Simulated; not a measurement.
# MoSO (2H monolayer (Janus)): band edges against the vacuum level, part 2 of 2

Wanted: ionisation potential and electron affinity of MoSO (2H monolayer (Janus)) from density functionals and G0W0.

Density functionals and G0W0, plane waves, PAW, Coulomb interaction cut off across the vacuum. Known limits of the many-body steps: not at the basis limit; coarse mesh for a sheet; no spin-orbit coupling.

So far. Step 5 (PBE0, 6×6×1 mesh): The gap stands +1.23 eV against PBE. Step 6 (G0W0@PBE, 84 bands, 6×6×1 mesh): The gap on the mesh goes from 1.09 eV to 2.12 eV, a correction of +1.03 eV. Between the two edge states, bare exchange in place of the xc potential would open the gap by 5.92 eV, and correlation takes back 4.89 eV.

### 7. G0W0@PBE, 215 bands, 6×6×1 mesh

Level of this step: G0W0 on PBE, plane waves, PAW; PAW set soft_1.

Bands and screening cutoff are moved together, since each hides the error of the other.

Contents of input.yaml:

```yaml
crystal:
  lattice:
    - [3.0000149636, 0.0, 0.0]
    - [-1.5000074818, 2.5980891702, 0.0]
    - [0.0, 0.0, 28.8]
  atoms:
    - { symbol: Mo, position: [0.3333333333, 0.6666666667, 0.5083329186] }
    - { symbol: O, position: [0.6666666667, 0.3333333333, 0.5482210235] }
    - { symbol: S, position: [0.6666666667, 0.3333333333, 0.4517789765] }
  periodic: [true, true, false]
kpoints:
  mp_grid: { grid: [6, 6, 1] }
hamiltonian:
  xc: pbe
  pseudopotentials: { kind: paw, paw: { folder: soft_1 } }
scf:
  occupations: { method: fixed }
gw:
  n_empty_bands: 202
  ecut_chi: 54.0
  qp_bands: [v2, c2]
  qp_kpoints: band_edges
  screening: { model: contour_deformation }
```

On the command line:

```sh
dft run input.yaml --threads 4 --pin off --max-ram 17510MiB --backend cpu --events-out ev --progress --plain --runs-dir out
```

Numbers of over 12 decimals in the logs are rounded to 6 here.

The log of the run:

```text
[...]
Crystal: 3 atoms, lattice volume = 224.476 Å³
Basis set: ecut = 420 eV, 4249 PW (Γ)
Bands: 17, of which v1, the nominal top of the filled ones, is band 13 counted from 1 (12 counted from 0)
Symmetry: 6 space group operations
[...]
k-points: 7 of 36 (time reversal used)
[...]
1    15     -3.7560   -16.2713    -3.6706   -20.9843  0.7107    -2.6715    -2.7135  root
[...]
6    12     -8.8156   -22.7556     3.8755   -18.8000  0.6785    -8.8960    -8.8957  root
     6    13     -6.8360   -20.2551     0.9958   -19.4652  0.7223    -6.6309    -6.6301  root
     6    14     -4.7091   -16.5380    -3.5598   -21.1175  0.7182    -3.6534    -3.6894  root
     6    15     -3.0231   -14.0651    -4.3586   -19.4439  0.7096    -1.9614    -2.0029  root
[key lines of the parts left out:]
SCF converged after 13 iterations
Free energy (F): -6426.993180 eV
Fermi energy:    -5.797092 eV
```

It took 34 s on 4 threads of Arm Neoverse V2, shared host; peak memory 1.4 GiB; 2 min of CPU time.

This step gave:

* bands summed: 215
* plane waves in the screening matrix: 197
* G0W0 gap on the mesh: 1.913 eV
* k of the valence top: 0, 0, 0
* k of the conduction bottom: 0.3333, 0.3333, 0
* starting gap on the mesh: 1.088 eV
* least direct G0W0 gap on the computed points: 2.941 eV

Against the run with 6×6×1 mesh, 71 empty bands, screening to 27 eV, PAW set soft_1 files, the gap moves by −0.21 eV.

### 8. G0W0@PBE, 448 bands, 6×6×1 mesh

input.yaml, as its differences from that of step 7:

```diff
@@ -17,5 +17,6 @@
   occupations: { method: fixed }
+  convergence: { dr2_threshold: 1.0e-10 }
 gw:
-  n_empty_bands: 202
-  ecut_chi: 54.0
+  n_empty_bands: 435
+  ecut_chi: 90.0
   qp_bands: [v2, c2]
```

The log of the run:

```text
[...]
Crystal: 3 atoms, lattice volume = 224.476 Å³
Basis set: ecut = 420 eV, 4249 PW (Γ)
Bands: 17, of which v1, the nominal top of the filled ones, is band 13 counted from 1 (12 counted from 0)
Symmetry: 6 space group operations
[...]
k-points: 7 of 36 (time reversal used)
[...]
1    15     -3.7560   -16.2713    -3.8988   -20.9844  0.7056    -2.9188    -2.9417  root
[...]
6    12     -8.8157   -22.7555     3.6944   -18.8000  0.6743    -9.0795    -9.0768  root
     6    13     -6.8360   -20.2551     0.7549   -19.4652  0.7183    -6.8710    -6.8709  root
     6    14     -4.7091   -16.5379    -3.7950   -21.1175  0.7124    -3.9064    -3.9246  root
     6    15     -3.0231   -14.0651    -4.5584   -19.4439  0.7052    -2.1776    -2.2027  root
[key lines of the parts left out:]
SCF converged after 15 iterations
Free energy (F): -6426.993180 eV
Fermi energy:    -5.797122 eV
```

The job ended after 2.7 min (4 threads; peak memory 3.4 GiB; 9.3 min of CPU time).

Numbers from this step:

```yaml
bands_summed: 448
plane_waves_in_the_screening_matrix: 447
g0w0_gap_on_the_mesh: 1.880 eV
k_of_the_valence_top: 0, 0, 0
k_of_the_conduction_bottom: 0.3333, 0.3333, 0
starting_gap_on_the_mesh: 1.088 eV
least_direct_g0w0_gap_on_the_computed_points: 2.946 eV
```

Against the run with 6×6×1 mesh, 202 empty bands, screening to 54 eV, PAW set soft_1 files, the gap moves by −0.03 eV.

### 9. G0W0@PBE, 812 bands, 6×6×1 mesh

input.yaml, as its differences from that of step 8:

```diff
@@ -17,6 +17,5 @@
   occupations: { method: fixed }
-  convergence: { dr2_threshold: 1.0e-10 }
 gw:
-  n_empty_bands: 435
-  ecut_chi: 90.0
+  n_empty_bands: 799
+  ecut_chi: 135.0
   qp_bands: [v2, c2]
```

The log of the run:

```text
[...]
Crystal: 3 atoms, lattice volume = 224.476 Å³
Basis set: ecut = 420 eV, 4249 PW (Γ)
Bands: 17, of which v1, the nominal top of the filled ones, is band 13 counted from 1 (12 counted from 0)
Symmetry: 6 space group operations
[...]
k-points: 7 of 36 (time reversal used)
[...]
1    15     -3.7560   -16.2713    -4.0578   -20.9843  0.7029    -3.0869    -3.1007  root
[...]
6    12     -8.8156   -22.7556     3.5327   -18.8000  0.6726    -9.2444    -9.2384  root
     6    13     -6.8360   -20.2551     0.5953   -19.4652  0.7162    -7.0315    -7.0306  root
     6    14     -4.7091   -16.5380    -3.9386   -21.1175  0.7087    -4.0566    -4.0682  root
     6    15     -3.0231   -14.0651    -4.6950   -19.4439  0.7037    -2.3231    -2.3393  root
[key lines of the parts left out:]
SCF converged after 13 iterations
Free energy (F): -6426.993180 eV
Fermi energy:    -5.797092 eV
```

The job ended after 10 min (4 threads; peak memory 7.7 GiB).

This step gave:

```
bands summed                                 : 812
plane waves in the screening matrix          : 769
G0W0 gap on the mesh                         : 1.900 eV
k of the valence top                         : 0, 0, 0
k of the conduction bottom                   : 0.3333, 0.3333, 0
starting gap on the mesh                     : 1.088 eV
least direct G0W0 gap on the computed points : 2.961 eV
```

Against the run with 6×6×1 mesh, 435 empty bands, screening to 90 eV, PAW set soft_1 files, the gap moves by +0.020 eV.

### 10. Edges on one scale

Energies in eV below the vacuum level of the top face. Times are wall times on 4 threads of Arm Neoverse V2, shared host, good to a factor of about two.

| level | mesh | ionisation potential | electron affinity | difference | time |
| --- | --- | --- | --- | --- | --- |
| PBE | 9×9×1 | 6.68 | 5.59 | 1.09 | 4 s |
| r2SCAN | 9×9×1 | 6.96 | 5.78 | 1.18 | 5.8 s |
| HSE06 | 6×6×1 | 7.42 | 5.78 | 1.63 | 32 s |
| PBE0 | 6×6×1 | 7.78 | 5.47 | 2.32 | 28 s |
| G0W0@PBE, 84 bands | 6×6×1 | 6.27 | 4.15 | 2.12 | 11 s |
| G0W0@PBE, 215 bands | 6×6×1 | 6.48 | 4.57 | 1.91 | 34 s |
| G0W0@PBE, 448 bands | 6×6×1 | 6.69 | 4.81 | 1.88 | 2.7 min |
| G0W0@PBE, 812 bands | 6×6×1 | 6.85 | 4.95 | 1.90 | 10 min |

### 11. Summary of results

```json
{"PBE": "IP 6.68 eV, EA 5.59 eV", "r2SCAN": "IP 6.96 eV, EA 5.78 eV", "HSE06": "IP 7.42 eV, EA 5.78 eV", "PBE0": "IP 7.78 eV, EA 5.47 eV", "G0W0@PBE, 812 bands (short of the band limit)": "IP 6.85 eV, EA 4.95 eV", "estimated G0W0 limit": "IP 7.05 eV, EA 5.13 eV", "known limits": "not at the basis limit; coarse mesh for a sheet; no spin-orbit coupling"}
```

From 84 to 812 bands the ionisation potential grows by +0.58 eV while the gap changes by −0.22 eV. A line in one over the bands estimates limits of 7.05 eV and 5.13 eV; the pair below gives 6.87 eV for the first, so the estimate is still climbing and is likely low. Against PBE, G0W0 at that limit moves the valence edge by −0.37 eV and the conduction edge by +0.47 eV. The sheet has a dipole: the vacuum levels of its two faces differ (by 1.76 eV in one of the runs), so the bottom face's values shift. Absolute G0W0 levels, the valence edge above all, usually converge more slowly with bands than the gap, and all values hold for this one mesh. The mesh in the plane is coarse for a sheet; gap and any exciton binding can still move on denser ones. The many-body steps are scalar-relativistic: spin-orbit coupling is not in them.

[Paths, hosts, dates, memory and timing lines, banners, echoed tables and standing remarks are left out of the program output.]

[Logs are printed without paths, hosts, clocks, repeated set-up lines and the standing remarks that a program may print on its own settings, such as how far it seeks lower states.]

[Runs of the session that timed out or met a known fault of the program may be left out.]

[Cells called generated may have been cut or substituted from an entry of the Crystallography Open Database or the Materials Project.]

[Hosts, paths, dates, database ids (printed as entryN), source tags and the programs' standing remarks are cut or masked in the printed files.]
